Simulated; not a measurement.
# Simulated STM of Rh(111)-(2x2)-Mn surface alloy, part 2 of 3

Wanted: filled- and empty-state images of Rh(111)-(2x2)-Mn surface alloy.

Plane-wave DFT, PBEsol, built-in PAW (the session's first sound run).

So far, work function, upper face (eV): step 2 (relaxing the slab) 5.10; step 3 (images and spectra) 5.09.

### 4. Another functional: hamiltonian.xc = "rpbe"

This step: plane-wave DFT, RPBE, built-in PAW; Tersoff-Hamann images, but for the change named below.

The geometry is kept and the functional is RPBE; other changes against the main runs: but for the change named below files.

Contents of input.yaml:

```yaml
crystal:
  lattice:
    - [5.374011537, 0.0, 0.0]
    - [2.6870057685, 4.6540305113, 0.0]
    - [0.0, 0.0, 23.8817930688]
  atoms:
    - { symbol: Rh, position: [0.0, 0.0, 0.3559196739] }
    - { symbol: Rh, position: [0.0, 0.5, 0.3559196739] }
    - { symbol: Rh, position: [0.5, 0.0, 0.3559196739] }
    - { symbol: Rh, position: [0.5, 0.5, 0.3559196739] }
    - { symbol: Rh, position: [0.1666666667, 0.1666666667, 0.4477859343] }
    - { symbol: Rh, position: [0.1666666667, 0.6666666667, 0.4477859343] }
    - { symbol: Rh, position: [0.6666666667, 0.1666666667, 0.4477859343] }
    - { symbol: Rh, position: [0.6666666667, 0.6666666667, 0.4477859343] }
    - { symbol: Rh, position: [0.3338092552, 0.3338092552, 0.5378198948] }
    - { symbol: Rh, position: [0.3338092552, 0.8323814896, 0.5378198948] }
    - { symbol: Rh, position: [0.8323814896, 0.3338092552, 0.5378198948] }
    - { symbol: Rh, position: [0.8333333333, 0.8333333333, 0.5379902402] }
    - { symbol: Rh, position: [-0.0008800461, -0.0008800461, 0.6272314539] }
    - { symbol: Rh, position: [-0.0008800461, 0.5017600922, 0.6272314539] }
    - { symbol: Rh, position: [0.5017600922, -0.0008800461, 0.6272314539] }
    - { symbol: Mn, position: [0.5, 0.5, 0.6286719934], spin: 3.5 }
magnetization:
  spin_polarized: true
kpoints:
  mp_grid: { grid: [12, 12, 1] }
hamiltonian:
  xc: rpbe
scf:
  occupations: { method: fermi_dirac, width: 0.05 }
  convergence: { dr2_threshold: 1.0e-09 }
  n_extra_bands: 31
efield:
  axis: 3
  dipole_correction: true
  ramp_position: 0.97
  ramp_width: 0.06
output:
  band_densities: [{ e_range: [-0.5, 0] }, { e_range: [0, 0.5] }]
  write_potential: true
  write_density: true
  volumetric_format: npy
```

On the command line:

```console
dft run input.yaml --threads 4 --pin off --max-ram 12288MiB --backend cpu --events-out ev --progress --plain --runs-dir out
```

It took 5.4 min on 4 threads of Intel Xeon Platinum 8259CL at 2.50GHz (Skylake/Cascade Lake), shared host; peak memory 4.8 GiB.

This step gave:

```yaml
energy_at_zero_smearing: -100053.7426 eV
total_moment: 2.774 μB
work_function_upper_face: 4.778 eV
work_function_lower_face: 4.984 eV
dipole_along_the_normal: 0.02846 e·Å
decay_constant_at_minus_0p5_v: 1.175 Å⁻¹
decay_constant_at_plus_0p5_v: 1.097 Å⁻¹
step_between_the_vacuum_levels: -0.2059 eV
```

Tip height over the top atom over a1 and a2. Constant current at the density 7.698e-04 e/Å^3, sample bias -0.5 V.

Values in Å, 12 rows by 16 columns, each cell a mean:
```
2.61 2.60 2.56 2.51 2.48 2.48 2.51 2.56 2.60 2.61 2.60 2.57 2.55 2.55 2.57 2.59
2.58 2.57 2.55 2.51 2.46 2.44 2.45 2.49 2.54 2.57 2.57 2.57 2.55 2.54 2.55 2.56
2.54 2.53 2.51 2.47 2.43 2.40 2.39 2.40 2.44 2.48 2.51 2.53 2.54 2.55 2.55 2.55
2.56 2.53 2.49 2.45 2.41 2.37 2.35 2.35 2.38 2.41 2.45 2.49 2.53 2.56 2.57 2.57
2.60 2.57 2.51 2.46 2.40 2.36 2.34 2.33 2.34 2.35 2.38 2.43 2.49 2.55 2.59 2.61
2.61 2.59 2.55 2.48 2.42 2.37 2.34 2.33 2.33 2.33 2.35 2.39 2.45 2.51 2.57 2.60
2.59 2.58 2.56 2.51 2.45 2.40 2.36 2.34 2.33 2.33 2.34 2.36 2.39 2.45 2.51 2.56
2.53 2.54 2.53 2.51 2.47 2.43 2.39 2.37 2.35 2.35 2.35 2.36 2.39 2.42 2.46 2.50
2.48 2.48 2.48 2.48 2.48 2.47 2.46 2.44 2.42 2.40 2.40 2.40 2.43 2.45 2.47 2.48
2.50 2.48 2.46 2.46 2.48 2.50 2.52 2.52 2.50 2.47 2.45 2.45 2.47 2.50 2.52 2.52
2.57 2.54 2.50 2.47 2.48 2.52 2.56 2.58 2.58 2.56 2.53 2.51 2.52 2.55 2.57 2.58
2.61 2.58 2.54 2.50 2.48 2.51 2.55 2.59 2.61 2.60 2.58 2.55 2.54 2.56 2.59 2.61
```
Columns: a1 from 0 to 0.944; rows upwards: a2 from 0 to 0.944.

Tip height over the top atom over a1 and a2. Constant current at the density 7.186e-04 e/Å^3, sample bias -0.5 V, tip polarisation 0.4 along the up spin.

Ten even steps from '0' (2.37 Å) to '9' (2.62 Å):
```
998654568999766679
888653356888766667
776543234567766566
665432112345666666
654321000123456666
764310000001346777
875310000000135789
986420000000024689
998531000000013589
998642000000002468
888653100000001356
666653210000001235
555554332100012334
544445554321123455
654445666543334566
865445688865445688
986545689987656789
998655689998766789
```
Columns: a1 from 0 to 0.944; rows upwards: a2 from 0 to 0.944.

Tip height over the top atom over a1 and a2. Constant current at the density 9.706e-04 e/Å^3, sample bias +0.5 V.

Ten even steps from '_' (2.19 Å) to '@' (2.64 Å):
```
@@@@@@%%##**##%%@@@@@@@@%%##**##%%@@
%%@@%%%%##****##%%%%@@%%%%##****##%%
##%%%%##**++++++**##%%%%####******##
######****++====++****######********
####****++==------==++****##########
####**++==--::::::::--==++**####%%%%
%%%%##**==--::..__..::--==**##%%%%@@
@@@@%%**++--::..____..::--++**%%@@@@
@@@@%%##**==::..______..::==**##%%@@
@@@@@@%%**++--::________::--++**%%@@
%%@@%%%%##++==--::......::--==++##%%
##%%%%####**++==--::::::::--==++**##
**######******++++==------==++++****
************####****++====++****####
####******####%%%%##****++****##%%%%
%%%%##****##%%%%@@%%%%##****##%%%%@@
@@@@%%##**##%%@@@@@@@@%%######%%@@@@
@@@@%%##****##%%@@@@@@%%########%%@@
```
Columns: a1 from 0 to 0.944; rows upwards: a2 from 0 to 0.944.

Tip height over the top atom over a1 and a2. Constant current at the density 9.294e-04 e/Å^3, sample bias +0.5 V, tip polarisation 0.4 along the up spin.

Ten even steps from '_' (2.24 Å) to '@' (2.64 Å):
```
@@@@%%##**++**##%%@@@@@@%%******%%@@
%%@@%%##**++++**##%%@@%%%%********%%
##%%%%##**======**##%%%%##****++****
**####**++==----==++**####**********
******++==--::::::--==++************
####**++==--::....::--==++**####%%%%
%%%%##++==::..______..::==++##%%%%@@
@@@@%%**==--..________..--==**%%@@@@
@@@@%%##++--::__________::--++##%%@@
@@@@%%##**==::..________..::==**##%%
%%%%%%##**==--::..______..::--==**##
########**++==--::::....::::--==++**
**********++++====----::----====++++
****++++**********++========++******
##**++++++**########**++++++**######
%%##**++++**##%%%%%%%%##****##%%%%%%
@@%%##******##%%@@@@@@%%##**##%%@@@@
@@@@%%##****##%%@@@@@@%%##****##%%@@
```
Columns: a1 from 0 to 0.944; rows upwards: a2 from 0 to 0.944.

Site moment by atom:

```
atom  site moment (μB)
 Rh1             -0.01
 Rh2             -0.01
 Rh3             -0.01
 Rh4             -0.08
 Rh5             -0.17
 Rh6             -0.04
 Rh7             -0.04
 Rh8             -0.04
 Rh9             -0.08
Rh10             -0.08
Rh11             -0.08
Rh12             -0.07
Rh13             -0.10
Rh14             -0.10
Rh15             -0.10
Mn16              3.64
```

The work function comes to 4.78 eV, -0.31 eV from the first level.

### 5. Another functional: hamiltonian.xc = "r2scan"

This step: plane-wave DFT, r2SCAN, built-in PAW; Tersoff-Hamann images, but for the change named below.

The geometry is kept and the functional is r2SCAN; other changes against the main runs: but for the change named below files and cutoff 420 → 500.

Edit input.yaml of step 4 so:

```diff
@@ -27,3 +27,3 @@
 hamiltonian:
-  xc: rpbe
+  xc: r2scan
 scf:
```

Elapsed: 20 min, on 4 threads; peak memory 6.8 GiB.

This step gave:

- energy at zero smearing: -100127.0078 eV
- total moment: 1.074 μB
- work function, upper face: 4.912 eV
- work function, lower face: 5.151 eV
- dipole along the normal: 0.03303 e·Å
- decay constant at -0.5 V: 1.226 Å⁻¹
- decay constant at +0.5 V: 1.157 Å⁻¹
- step between the vacuum levels: -0.2390 eV

Tip height over the top atom over a1 and a2. Constant current at the density 7.216e-04 e/Å^3, sample bias -0.5 V.

Ten even steps from '_' (2.27 Å) to '@' (2.61 Å):
```
@@@@@@%%********%%@@@@@@@@@@%%%%%%%%@@@@
@@@@%%%%****++****%%%%@@@@@@%%%%%%%%%%@@
%%%%%%##**++++++++**##%%%%%%%%%%%%%%%%%%
%%%%####**++======++**####%%%%%%%%%%%%%%
%%####**++==--------==++**####%%%%%%%%%%
%%####**++==--::..::--==++**####%%%%%%%%
%%%%##**==--::........::--==**##%%%%@@@@
@@%%##**++--::..______..::--++**##%%@@@@
@@@@%%##++==::..________..::==++##%%@@@@
@@@@%%##**==--..__________..--==**##%%@@
@@@@@@%%**++--::..________..::--++**%%@@
%%%%%%%%**++==--....______....--==++**%%
########****++==--::........::--==++****
****##******++++==----::::::----==++++**
****************++++====----====++++****
****++++++************++++==++++********
##****++++****##%%%%####********####%%%%
%%####**++**####%%@@%%%%##########%%%%@@
@@%%##********##%%@@@@@@%%%%####%%%%@@@@
@@@@%%##******##%%@@@@@@@@%%%%%%%%%%@@@@
```
Columns: a1 from 0 to 0.95; rows upwards: a2 from 0 to 0.95.

Tip height over the top atom over a1 and a2. Constant current at the density 6.851e-04 e/Å^3, sample bias -0.5 V, tip polarisation 0.4 along the up spin.

Ten even steps from '0' (2.29 Å) to '9' (2.62 Å):
```
99986666899998777789
99886555688998776778
88876544567888776677
77765443445677776667
76655432234556677777
76654321112345667777
87654211001124567888
98754210000012457899
99865310000001356899
99875421000001245789
99986431000000134689
89886542100000124568
78876543211001123456
66766654432111234456
66666665544322344556
66555666665544455666
76655667887655556788
88765678898876667889
99866668999987667899
99876667899998777899
```
Columns: a1 from 0 to 0.95; rows upwards: a2 from 0 to 0.95.

Tip height over the top atom over a1 and a2. Constant current at the density 9.533e-04 e/Å^3, sample bias +0.5 V.

Ten even steps from '_' (2.22 Å) to '@' (2.63 Å):
```
@@@@@@%%##****##%%@@@@@@@@%%##****##%%@@
@@@@@@%%##******##%%@@@@@@%%##******##%%
%%%%%%%%##**++++**##%%%%%%%%##**++++**##
########**++======++**########****++****
**##******++==----==++******##**********
####****++==--::::::--==++****##########
%%##****++==--::....::--==++****##%%%%%%
@@%%##**++==::....__....::==++**##%%@@@@
@@@@%%##**==--..________..--==**##%%@@@@
@@@@@@%%**++--::..______..::--++**%%@@@@
@@@@@@%%##++==::..________..::==++##%%@@
@@@@@@%%##**==--::....__....::--==**##%%
%%%%%%%%##**++==--::::....::::--==++**##
##########****++====----::----====++****
******************++++========++++******
##**********########****++++++****######
%%##********##%%%%%%%%##********##%%%%%%
@@%%##******##%%@@@@@@%%##******##%%@@@@
@@@@%%##****##%%@@@@@@@@%%########%%@@@@
@@@@@@%%##**##%%@@@@@@@@@@%%##**##%%@@@@
```
Columns: a1 from 0 to 0.95; rows upwards: a2 from 0 to 0.95.

Tip height over the top atom over a1 and a2. Constant current at the density 8.871e-04 e/Å^3, sample bias +0.5 V, tip polarisation 0.4 along the up spin.

Values in Å, 12 rows by 16 columns, each cell a mean:
```
2.62 2.61 2.58 2.53 2.48 2.49 2.53 2.58 2.61 2.61 2.59 2.54 2.50 2.51 2.54 2.59
2.57 2.57 2.56 2.52 2.47 2.45 2.46 2.51 2.55 2.57 2.57 2.54 2.50 2.49 2.50 2.53
2.52 2.52 2.51 2.49 2.44 2.40 2.39 2.42 2.47 2.50 2.52 2.52 2.51 2.50 2.50 2.51
2.54 2.52 2.49 2.45 2.40 2.35 2.33 2.32 2.36 2.40 2.45 2.48 2.52 2.54 2.55 2.55
2.59 2.56 2.52 2.46 2.39 2.34 2.30 2.28 2.29 2.33 2.38 2.43 2.50 2.55 2.59 2.60
2.63 2.61 2.56 2.50 2.41 2.35 2.29 2.26 2.26 2.28 2.32 2.38 2.46 2.53 2.58 2.62
2.61 2.61 2.58 2.53 2.45 2.39 2.33 2.29 2.27 2.27 2.29 2.33 2.40 2.47 2.53 2.58
2.55 2.56 2.55 2.52 2.48 2.43 2.39 2.35 2.32 2.31 2.32 2.34 2.38 2.43 2.47 2.51
2.49 2.49 2.49 2.49 2.48 2.47 2.46 2.44 2.41 2.38 2.38 2.39 2.42 2.45 2.47 2.48
2.51 2.49 2.46 2.46 2.49 2.52 2.54 2.54 2.51 2.48 2.46 2.46 2.49 2.52 2.54 2.54
2.58 2.54 2.50 2.47 2.49 2.53 2.57 2.60 2.59 2.56 2.52 2.50 2.51 2.55 2.58 2.60
2.62 2.60 2.55 2.50 2.49 2.52 2.58 2.62 2.63 2.61 2.57 2.53 2.52 2.55 2.59 2.62
```
Columns: a1 from 0 to 0.95; rows upwards: a2 from 0 to 0.95.

Site moment by atom:

```
atom  site moment (μB)
 Rh1             -0.40
 Rh2             -0.40
 Rh3             -0.40
 Rh4             -0.54
 Rh5             -0.45
 Rh6             -0.24
 Rh7             -0.24
 Rh8             -0.24
 Rh9             -0.05
Rh10             -0.05
Rh11             -0.05
Rh12             -0.04
Rh13              0.01
Rh14              0.01
Rh15              0.01
Mn16              3.99
```

The work function comes to 4.91 eV, -0.18 eV from the first level.

### 6. The same run with other settings

This step: plane-wave DFT, PBEsol, built-in PAW; Tersoff-Hamann images.

A run with a changed input: it repeats the earlier run that gave the images with kpoints.mp_grid.grid from [12, 12, 1] to [4, 4, 1]; its output block differs too.

Edit input.yaml of step 5 so:

```diff
@@ -25,5 +25,5 @@
 kpoints:
-  mp_grid: { grid: [12, 12, 1] }
+  mp_grid: { grid: [4, 4, 1] }
 hamiltonian:
-  xc: r2scan
+  xc: pbesol
 scf:
```

It took 64 s on 4 threads; peak memory 2.4 GiB.

```
                                                     quantity  this run  earlier run  difference
                               work function, upper face (eV)     5.122        5.093       0.029
                               work function, lower face (eV)     5.309        5.306      0.0036
                                dipole along the normal (e·Å)   0.02592      0.02938     -0.0035
                                            total moment (μB)     2.751        2.750      4.4e-4
                               decay constant at -0.5 V (Å⁻¹)     1.201        1.226      -0.025
               corrugation at -0.5 V, setpoint from 2.5 Å (Å)    0.2264       0.2682      -0.042
corrugation at -0.5 V, setpoint from 2.5 Å, polarised tip (Å)    0.1854       0.2322      -0.047
                               decay constant at +0.5 V (Å⁻¹)     1.181        1.156       0.025
               corrugation at +0.5 V, setpoint from 2.5 Å (Å)    0.4580       0.4135       0.045
```

What moves beyond 0.01 in its unit (for the dipole 0.5 % and 5e-5 e·Å, for corrugations under 0.1 Å a tenth of their size): dipole along the normal (-0.00347 e·Å), corrugation at -0.5 V, setpoint from 2.5 Å, polarised tip (-0.0469 Å), corrugation at +0.5 V, setpoint from 2.5 Å (+0.0445 Å), corrugation at -0.5 V, setpoint from 2.5 Å (-0.0418 Å) and work function, upper face (+0.0287 eV), among others.

The change shows in the results, which are not taken further.

[end of part 2 of 3]

[Logs are printed without paths, hosts, clocks, repeated set-up lines and the standing remarks that a program may print on its own settings, such as how far it seeks lower states.]

[Hosts, paths, dates, database ids (printed as entryN), source tags and the programs' standing remarks are cut or masked in the printed files.]
